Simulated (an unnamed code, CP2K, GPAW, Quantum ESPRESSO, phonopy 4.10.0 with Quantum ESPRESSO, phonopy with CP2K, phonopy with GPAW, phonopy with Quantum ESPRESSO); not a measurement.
# PbS2 (P-6m2): modes at Γ in several programs, part 2 of 3

Is this structure of PbS2 (P-6m2) stable at the zone centre, and do the programs agree?

unnamed code; DFT LDA, scalar-relativistic, plane waves, PAW (first level; the others are named where they enter).

So far. Step 5 (Tight relaxation): Little changed from the start: no atom moved by 0.005 Å and no cell edge by 0.1 %.

## (6) Reference phonons by linear response

Linear response needs no supercell and no finite shift, so it serves as the reference.

input.yaml reads:

```yaml
crystal:
  lattice:
    - [3.6656710112, 0.0, 0.0]
    - [-1.8328355056, 3.1745642176, 0.0]
    - [0.0, 0.0, 30.0]
  atoms:
    - { symbol: Pb, position: [0.3333333333, 0.6666666667, 0.3333333333] }
    - { symbol: S, position: [0.6666666667, 0.3333333333, 0.3884736617] }
    - { symbol: S, position: [0.6666666667, 0.3333333333, 0.2781930049] }
  periodic: [true, true, false]
kpoints:
  mp_grid: { grid: [9, 9, 1] }
hamiltonian:
  xc: lda
scf:
  occupations: { method: fermi_dirac, width: 0.1 }
output:
  eigenvalues: true
phonons:
  method: dfpt
```

Run with:

```
$ dft run input.yaml --threads 2 --pin off --max-ram 5120MiB --backend cpu --events-out ev --progress --plain --runs-dir out
```

Numbers of over 12 decimals in the logs are rounded to 6 here.

Output:

```text
[...]
Crystal: 3 atoms, lattice volume = 349.107 Å³
Basis set: ecut = 420 eV, 6785 PW (Γ), exchange–correlation on 50×50×432 points (8 copies of the dense FFT grid, shifted against one another)
Bands: 17, of which v1, the nominal top of the filled ones, is band 13 counted from 1 (12 counted from 0)
Symmetry: 12 space group operations
k-points: 25 of 81 (irreducible under 2 space group operations, time reversal used)
[...]
SCF iter   1: F=—  HF=-13340.534929 eV  |F-HF|=—  |Δ(HF+E_count)|=         —  Δρ=2.51e-3  dr2=1.65e-2  ethr=1.77e-3  ⟨swp⟩=14.5  Hψ=4357  notcnv=0
[...]
SCF iter   9: F=-13340.533375 eV  HF=-13340.533375 eV  |F-HF|=1.07e-10  |Δ(HF+E_count)|=  6.91e-11  Δρ=1.14e-8  dr2=6.98e-13  ethr=1.00e-12  ⟨swp⟩=13.4  Hψ=3693  notcnv=0
SCF 1 converged in 9 iterations: F = -13340.533375 eV  dr2 = 6.98e-13
[...]
DFPT response loops at Γ: preconditioner auto → none (partly filled bands, converged f_vac=0.760); β = 0.50; Broyden in place of MSR1
SCF converged after 9 iterations
Free energy (F): -13340.533375 eV
[...]
Internal energy: -13340.490535 eV  (E = F + TS)
E sigma→0 (E₀):  -13340.511955 eV
Entropy (-TS):   -0.042840 eV (-14.280 meV/atom)
Fermi energy:    -6.506701 eV
[...]
--- Band table (eV; the first three rows and the last of 25) ---
  k-point 0: bands = [... 9 lower, -7.2161, -7.2161, -6.6245, -6.6245, -6.2286, -2.2498, -1.2993, -1.2993]
  k-point 1: bands = [... 9 lower, -8.0352, -7.4323, -7.1645, -6.6824, -5.6128, -1.9988, -1.6698, -1.0939]
  k-point 2: bands = [... 9 lower, -8.5963, -7.9121, -7.4926, -6.8216, -5.4696, -2.7934, -0.9973, -0.7986]
  k-point 24: bands = [... 9 lower, -9.7178, -9.6242, -7.7285, -6.9983, -5.5785, -2.9948, -1.1269, -0.3677]
--- Phonons (Γ-DFPT): 4 representative perturbations + reference, on 25 of 81 k-points (Σ response iterations 20) ---
  k mesh reduced under 2 symmetry operations, with k and −k counted as one. Each operation leaves every solved perturbation unchanged. A smaller set is not used because it would not reduce the number of displacements times k-points to solve
  ASR residual: 3.866e-5 → 0.000e0 eV/Å²; symmetrization residual: 2.515e-5 eV/Å²
  ASR residual per site (eV/Å²): 3.87e-5 2.55e-5 2.55e-5
  Γ frequencies (cm⁻¹): -123.95 -123.95 0.00 0.00 0.00 167.90 167.90 265.34 306.98
  non-analytic LO–TO correction: not included (Born effective charges unavailable; polar crystals: no LO–TO splitting at Γ)
```

Wall time 60 s (2 threads of Arm Neoverse V1, shared host); peak memory 0.92 GiB.

Worked out from the results:

```
gap on the k-mesh                                : 0.1497 eV
sum-rule residual before enforcement             : 3.87e-5 eV/Å²
highest optical zone-centre mode (no LO-TO term) : 307.0 cm⁻¹
lowest optical zone-centre mode                  : -124.0 cm⁻¹
```

No LO-TO term; unit eigenvectors of the mass-weighted matrix. Modes at Γ, with each element's share of the kinetic energy (negative means imaginary):

```csv
mode,frequency (cm⁻¹),Pb %,S %
1,-124.0,0,100
2,-124.0,0,100
3,0.0,76,24
4,0.0,76,24
5,0.0,76,24
6,167.9,24,76
7,167.9,24,76
8,265.3,24,76
9,307.0,0,100
```

Displacements in mode 1 (-124.0 cm⁻¹), the largest set to 1:
```
Pb1  0.00  0.00  0.00
S2   0.03 -1.00  0.00
S3  -0.03  1.00  0.00
```

Displacements in mode 9 (307.0 cm⁻¹), the largest set to 1:
```
Pb1  0.00  0.00  0.00
S2   0.00  0.00  1.00
S3   0.00  0.00 -1.00
```

The lowest optical mode at Γ is imaginary, 124i cm⁻¹.

## (7) Atoms to rest in the given cell, Quantum ESPRESSO LDA

The cell is kept, and the atoms are brought to rest at this level, so that the force constants belong to its own geometry. Plane waves with JTH PAW potentials: the basis doesn't move with the atoms and converges with the cutoff.

This step: DFT LDA, scalar-relativistic, plane waves, JTH PAW pseudopotentials (Quantum ESPRESSO 7.5).

relax.py reads:

```python
import os
import numpy as np
from ase.io import read, write
from ase.calculators.espresso import Espresso, EspressoProfile
from ase.constraints import FixSymmetry
from ase.optimize import BFGS

def calculator(label):
    return Espresso(profile=EspressoProfile(command='mpirun -n 2 pw.x -nk 2', pseudo_dir=os.path.abspath('pseudo')), directory=label,
                    pseudopotentials={'Pb': 'Pb.upf', 'S': 'S.upf'}, kpts=(9, 9, 1),
                    input_data=dict(ecutwfc=40.0, ecutrho=200.0, occupations='smearing', smearing='fd', degauss=0.00735, conv_thr=1e-10,
                                    mixing_beta=0.7, electron_maxstep=200, tprnfor=True, tstress=False))

atoms = read('POSCAR')
atoms.set_constraint(FixSymmetry(atoms, symprec=1e-3))
atoms.calc = calculator('relax')
opt = BFGS(atoms, trajectory='relax.traj')
if not opt.run(fmax=0.002, steps=80):
    raise RuntimeError('relaxation not converged')
print('cell', atoms.cell.cellpar().round(4), 'volume per atom', round(atoms.get_volume() / len(atoms), 4))
```

POSCAR reads:

```
Pb S 
 1.0000000000000000
     3.6656710111500206    0.0000000000288709   -0.0000000000000000
    -1.8328355056000134    3.1745642175576729    0.0000000000000000
    -0.0000000000000000   -0.0000000000000000   30.0000000000000000
 Pb  S  
   1   2
Direct
  0.3333333333333333  0.6666666666666666  0.3333333333333333
  0.6666666666666666  0.3333333333333334  0.3884736617395174
  0.6666666666666666  0.3333333333333334  0.2781930049271493
```

Run with:

```
$ python relax.py
```

Output:

```text
[clock times left out]
Step          Energy          fmax
BFGS:    0   -13276.485554        0.085274
BFGS:    1   -13276.485745        0.071788
BFGS:    2   -13276.486219        0.001676
cell [  3.6657   3.6657  30.      90.      90.     120.    ] volume per atom 116.3691
```

Relaxation path:

```csv
step,energy less that of the first step (eV),largest force (eV/Å)
1,0.0000,0.0853
2,-0.0002,0.0718
3,-0.0007,0.0017
```

Final coordinates:

```
Pb S
1.0
     3.66567    0.00000    0.00000
    -1.83284    3.17456    0.00000
     0.00000    0.00000   30.00000
Pb S
1 2
Direct
  0.33333 0.66667 0.33333
  0.66667 0.33333 0.38873
  0.66667 0.33333 0.27794
```

The free energy falls by 0.2 meV an atom, and the optimiser's largest gradient ends at 0.002 eV/Å.

## (8) Displaced cells, Quantum ESPRESSO LDA

At the zone centre all cells move alike, so single atoms of the unit cell are moved, by 0.01 Å along the few directions that symmetry leaves unlike. In this tall cell the chosen directions point almost along c, so the in-plane shifts are only some thousandths of an Å and the in-plane and shear modes carry more noise.

forces.py reads:

```python
import os
import numpy as np
from ase.io import read, write
from ase.calculators.espresso import Espresso, EspressoProfile
from glob import glob

def calculator(label):
    return Espresso(profile=EspressoProfile(command='mpirun -n 2 pw.x -nk 2', pseudo_dir=os.path.abspath('pseudo')), directory=label,
                    pseudopotentials={'Pb': 'Pb.upf', 'S': 'S.upf'}, kpts=(9, 9, 1),
                    input_data=dict(ecutwfc=40.0, ecutrho=200.0, occupations='smearing', smearing='fd', degauss=0.00735, conv_thr=1e-10,
                                    mixing_beta=0.7, electron_maxstep=200, tprnfor=True, tstress=False))

forces = []
for name in sorted(glob('POSCAR-*')):
    atoms = read(name, format='vasp')
    atoms.calc = calculator(name.replace('POSCAR', 'disp'))
    forces.append(atoms.get_forces())
    print(name, 'energy', round(atoms.get_potential_energy(), 6), 'eV  largest force', round(float(abs(forces[-1]).max()), 5), 'eV/A', flush=True)
np.save('forces.npy', np.array(forces))
```

POSCAR reads:

```
Pb S 
 1.0000000000000000
     3.6656709954297484    0.0000000000000000    0.0000000000000000
    -1.8328354977148742    3.1745642039579529    0.0000000000000000
     0.0000000000000000    0.0000000000000000   30.0000000000000000
 Pb  S  
   1   2
Direct
  0.3333333333333333  0.6666666666666666  0.3333333333333333
  0.6666666666666666  0.3333333333333333  0.3887304333333333
  0.6666666666666666  0.3333333333333333  0.2779362333333333
```

displace.py reads:

```python
import phonopy
from phonopy.interface.calculator import read_crystal_structure, write_supercells_with_displacements

cell, info = read_crystal_structure('POSCAR', interface_mode='vasp')
ph = phonopy.Phonopy(cell, supercell_matrix=[1, 1, 1], primitive_matrix='P')
ph.generate_displacements(distance=0.01)
write_supercells_with_displacements('vasp', ph.supercell, ph.supercells_with_displacements)
ph.save('phonopy_disp.yaml')
print(len(ph.supercells_with_displacements), 'displaced supercells of', len(ph.supercell), 'atoms')
```

Run with:

```
$ python displace.py
$ python forces.py
```

Output:

```text
POSCAR-001 energy -13276.485609 eV  largest force 0.12117 eV/A
POSCAR-002 energy -13276.485819 eV  largest force 0.08042 eV/A
POSCAR-003 energy -13276.485781 eV  largest force 0.08629 eV/A
```

The largest force components lie between 0.080 and 0.12 eV/Å.

## (9) Force constants by phonopy, Quantum ESPRESSO LDA

Forces over shifts give the constants, symmetry fills in the rest, and the drift of the forces is removed so that the acoustic modes vanish at Γ.

phonons.py reads:

```python
import numpy as np
import phonopy

ph = phonopy.load('phonopy_disp.yaml', produce_fc=False, is_nac=False)
f = np.load('forces.npy')
ph.forces = f - f.mean(axis=1, keepdims=True)
ph.produce_force_constants()
ph.symmetrize_force_constants()
ph.run_qpoints([[0, 0, 0]])
print('THz', np.round(ph.qpoints.frequencies[0], 3))
ph.set_irreps([0, 0, 0], degeneracy_tolerance=0.05)
ph.show_irreps()
```

Run with:

```
$ python phonons.py
```

Output:

```text
THz [-3.734 -3.734 -0.    -0.     0.     4.945  4.945  7.805  9.028]

-------------------------------
  Irreducible representations
-------------------------------
q-point: [0. 0. 0.]
Point group: -6m2
Point group at q-point: -6m2

Original rotation matrices:

     1         2         3         4         5         6
 --------  --------  --------  --------  --------  --------
  1  0  0  -1  1  0   0 -1  0   1  0  0  -1  1  0   0 -1  0
  0  1  0  -1  0  0   1 -1  0   0  1  0  -1  0  0   1 -1  0
  0  0  1   0  0 -1   0  0  1   0  0 -1   0  0  1   0  0 -1

     7         8         9        10        11        12
 --------  --------  --------  --------  --------  --------
  0 -1  0   1  0  0  -1  1  0   0 -1  0   1  0  0  -1  1  0
 -1  0  0   1 -1  0   0  1  0  -1  0  0   1 -1  0   0  1  0
  0  0 -1   0  0  1   0  0 -1   0  0  1   0  0 -1   0  0  1

Transformation matrix:

 1.000  0.000  0.000
 0.000  1.000  0.000
 0.000  0.000  1.000

Rotation matrices after transformation matrix:

     E        S3        C3        sgh       C3        S3
 --------  --------  --------  --------  --------  --------
  1  0  0  -1  1  0   0 -1  0   1  0  0  -1  1  0   0 -1  0
  0  1  0  -1  0  0   1 -1  0   0  1  0  -1  0  0   1 -1  0
  0  0  1   0  0 -1   0  0  1   0  0 -1   0  0  1   0  0 -1

    C'2       sgv       C'2       sgv       C'2       sgv
 --------  --------  --------  --------  --------  --------
  0 -1  0   1  0  0  -1  1  0   0 -1  0   1  0  0  -1  1  0
 -1  0  0   1 -1  0   0  1  0  -1  0  0   1 -1  0   0  1  0
  0  0 -1   0  0  1   0  0 -1   0  0  1   0  0 -1   0  0  1

Character table:

  1 (  -3.734): E''
    ( 2,   0.0) ( 1,   0.0) ( 1, 180.0) ( 2, 180.0) ( 1, 180.0) ( 1,   0.0)
    ( 0,   0.0) ( 0,   0.0) ( 0,   0.0) ( 0,   0.0) ( 0,   0.0) ( 0,   0.0)

  3 (  -0.000): Not found. Try adjusting tolerance value in IRREPS.
    ( 3,   0.0) ( 2, 180.0) ( 0,   0.0) ( 1,   0.0) ( 0,   0.0) ( 2, 180.0)
    ( 1, 180.0) ( 1,   0.0) ( 1, 180.0) ( 1,   0.0) ( 1, 180.0) ( 1,   0.0)

  6 (   4.945): E'
    ( 2,   0.0) ( 1, 180.0) ( 1, 180.0) ( 2,   0.0) ( 1, 180.0) ( 1, 180.0)
    ( 0,   0.0) ( 0,   0.0) ( 0,   0.0) ( 0,   0.0) ( 0,   0.0) ( 0,   0.0)

  8 (   7.805): A2''
    ( 1,   0.0) ( 1, 180.0) ( 1,   0.0) ( 1, 180.0) ( 1,   0.0) ( 1, 180.0)
    ( 1, 180.0) ( 1,   0.0) ( 1, 180.0) ( 1,   0.0) ( 1, 180.0) ( 1,   0.0)

  9 (   9.028): A1'
    ( 1,   0.0) ( 1,   0.0) ( 1,   0.0) ( 1,   0.0) ( 1,   0.0) ( 1,   0.0)
    ( 1,   0.0) ( 1,   0.0) ( 1,   0.0) ( 1,   0.0) ( 1,   0.0) ( 1,   0.0)
```

Numbers from this step:

- highest optical zone-centre mode (no LO-TO term): 301.1 cm⁻¹
- lowest optical zone-centre mode: -124.5 cm⁻¹

No LO-TO term; unit eigenvectors of the mass-weighted matrix. Modes at Γ, with each element's share of the kinetic energy (negative means imaginary):

```csv
mode,frequency (cm⁻¹),Pb %,S %
1,-124.5,0,100
2,-124.5,0,100
3,0.0,76,24
4,0.0,76,24
5,0.0,76,24
6,165.0,24,76
7,165.0,24,76
8,260.3,24,76
9,301.1,0,100
```

The highest optical mode goes from 307 cm⁻¹ in the first level to 301 cm⁻¹ in the same cell.

## (10) The two compared: unnamed-code LDA and Quantum ESPRESSO LDA JTH PAW 40

Modes are matched by rank at each shared wavevector, so modes of unlike symmetry can be paired where their order differs.

Numbers from this step:

- root-mean-square difference: 3.59 cm⁻¹
- largest difference: 5.85 cm⁻¹

Mode numbers are those of the first run; the acoustic modes at Γ are left out. Frequencies side by side, by row:

```csv
q (reciprocal lattice),mode,unnamed-code LDA (cm⁻¹),Quantum ESPRESSO LDA JTH PAW 40 (cm⁻¹)
0 0 0,1,-124,-124.5
0 0 0,2,-124,-124.5
0 0 0,6,167.9,164.9
0 0 0,7,167.9,164.9
0 0 0,8,265.3,260.3
0 0 0,9,307,301.1
```

The largest difference on the solved modes is 5.8 cm⁻¹, 1.9 % of the first level's highest frequency, between 307 and 301 cm⁻¹ as paired by rank.

## (11) Relaxing the atoms, CP2K LDA DZVP-MOLOPT-SR-GTH

The cell is kept, and the atoms are brought to rest at this level, so that the force constants belong to its own geometry. Gaussian orbitals (DZVP-MOLOPT-SR-GTH) carry the states and a plane-wave grid the density; both limit the forces.

This step: DFT LDA, Gaussian and plane waves, DZVP-MOLOPT-SR-GTH basis, GTH pseudopotentials (CP2K 2026.2).

relax.py reads:

```python
import os
import numpy as np
from ase.io import read, write
from ase.units import Rydberg
from ase.calculators.cp2k import CP2K
from ase.constraints import FixSymmetry
from ase.optimize import BFGS

INP = '''&FORCE_EVAL
 &DFT
  &XC
   &XC_FUNCTIONAL PADE
   &END
  &END
  &MGRID
   REL_CUTOFF 60
  &END
  &QS
   EPS_DEFAULT 1E-12
  &END
  &KPOINTS
   SCHEME MONKHORST-PACK 9 9 1
   GAMMA_CENTERED T
  &END
  &SCF
   EPS_SCF 2E-8
   SCF_GUESS ATOMIC
   ADDED_MOS 8
   &DIAGONALIZATION
   &END
   &MIXING
    METHOD BROYDEN_MIXING
    ALPHA 0.2
    NBUFFER 10
   &END
   &SMEAR
    METHOD FERMI_DIRAC
    ELECTRONIC_TEMPERATURE 1160
   &END
  &END
 &END
&END'''

def calculator(label):
    return CP2K(command='mpirun -n 2 cp2k.psmp -s', label=label, xc=None, basis_set='DZVP-MOLOPT-SR-GTH', basis_set_file='BASIS_MOLOPT',
                potential_file='GTH_POTENTIALS', pseudo_potential='GTH-PADE', cutoff=700 * Rydberg, max_scf=200,
                stress_tensor=False, print_level='MEDIUM', inp=INP)

atoms = read('POSCAR')
atoms.set_constraint(FixSymmetry(atoms, symprec=1e-3))
atoms.calc = calculator('relax')
opt = BFGS(atoms, trajectory='relax.traj')
if not opt.run(fmax=0.002, steps=80):
    raise RuntimeError('relaxation not converged')
print('cell', atoms.cell.cellpar().round(4), 'volume per atom', round(atoms.get_volume() / len(atoms), 4))
```

POSCAR reads:

```
Pb S 
 1.0000000000000000
     3.6656710111500206    0.0000000000288709   -0.0000000000000000
    -1.8328355056000134    3.1745642175576729    0.0000000000000000
    -0.0000000000000000   -0.0000000000000000   30.0000000000000000
 Pb  S  
   1   2
Direct
  0.3333333333333333  0.6666666666666666  0.3333333333333333
  0.6666666666666666  0.3333333333333334  0.3884736617395174
  0.6666666666666666  0.3333333333333334  0.2781930049271493
```

Run with:

```
$ python relax.py
```

Output:

```text
[clock times left out]
Step          Energy          fmax
BFGS:    0     -655.167467        0.005934
BFGS:    1     -655.167467        0.004983
BFGS:    2     -655.167470        0.000000
cell [  3.6657   3.6657  30.      90.      90.     120.    ] volume per atom 116.3691
```

No atom moved by 0.005 Å in the relaxation.

The free energy falls by 0.0 meV an atom, and the optimiser's largest gradient ends at 0 eV/Å.

## (12) Displaced cells, CP2K LDA DZVP-MOLOPT-SR-GTH

In this tall cell the chosen directions point almost along c, so the in-plane shifts are only some thousandths of an Å and the in-plane and shear modes carry more noise.

forces.py reads:

```python
import os
import numpy as np
from ase.io import read, write
from ase.units import Rydberg
from ase.calculators.cp2k import CP2K
from glob import glob

INP = '''&FORCE_EVAL
 &DFT
  &XC
   &XC_FUNCTIONAL PADE
   &END
  &END
  &MGRID
   REL_CUTOFF 60
  &END
  &QS
   EPS_DEFAULT 1E-12
  &END
  &KPOINTS
   SCHEME MONKHORST-PACK 9 9 1
   GAMMA_CENTERED T
  &END
  &SCF
   EPS_SCF 2E-8
   SCF_GUESS ATOMIC
   ADDED_MOS 8
   &DIAGONALIZATION
   &END
   &MIXING
    METHOD BROYDEN_MIXING
    ALPHA 0.2
    NBUFFER 10
   &END
   &SMEAR
    METHOD FERMI_DIRAC
    ELECTRONIC_TEMPERATURE 1160
   &END
  &END
 &END
&END'''

def calculator(label):
    return CP2K(command='mpirun -n 2 cp2k.psmp -s', label=label, xc=None, basis_set='DZVP-MOLOPT-SR-GTH', basis_set_file='BASIS_MOLOPT',
                potential_file='GTH_POTENTIALS', pseudo_potential='GTH-PADE', cutoff=700 * Rydberg, max_scf=200,
                stress_tensor=False, print_level='MEDIUM', inp=INP)

forces = []
for name in sorted(glob('POSCAR-*')):
    atoms = read(name, format='vasp')
    atoms.calc = calculator(name.replace('POSCAR', 'disp'))
    forces.append(atoms.get_forces())
    print(name, 'energy', round(atoms.get_potential_energy(), 6), 'eV  largest force', round(float(abs(forces[-1]).max()), 5), 'eV/A', flush=True)
    atoms.calc.close()
np.save('forces.npy', np.array(forces))
```

POSCAR reads:

```
Pb S 
 1.0000000000000000
     3.6656709954297484    0.0000000000000000    0.0000000000000000
    -1.8328354977148742    3.1745642039579529    0.0000000000000000
     0.0000000000000000    0.0000000000000000   30.0000000000000000
 Pb  S  
   1   2
Direct
  0.3333333333333333  0.6666666666666666  0.3333333333333333
  0.6666666666666666  0.3333333333333333  0.3884560333333333
  0.6666666666666666  0.3333333333333333  0.2782106333333333
```

displace.py is that of step 8.

Run with:

```
$ python displace.py
$ python forces.py
```

Output:

```text
POSCAR-001 energy -655.166879 eV  largest force 0.11834 eV/A
POSCAR-002 energy -655.167051 eV  largest force 0.0838 eV/A
POSCAR-003 energy -655.167041 eV  largest force 0.08687 eV/A
```

The largest force components lie between 0.084 and 0.12 eV/Å.

(Part 2 of 3 ends here.)

[Host names and launcher messages were left out of these logs when they were recorded.]

[Logs are printed without paths, hosts, clocks, repeated set-up lines and the standing remarks that a program may print on its own settings, such as how far it seeks lower states.]

[Hosts, paths, dates, database ids (printed as entryN), source tags and the programs' standing remarks are cut or masked in the printed files.]
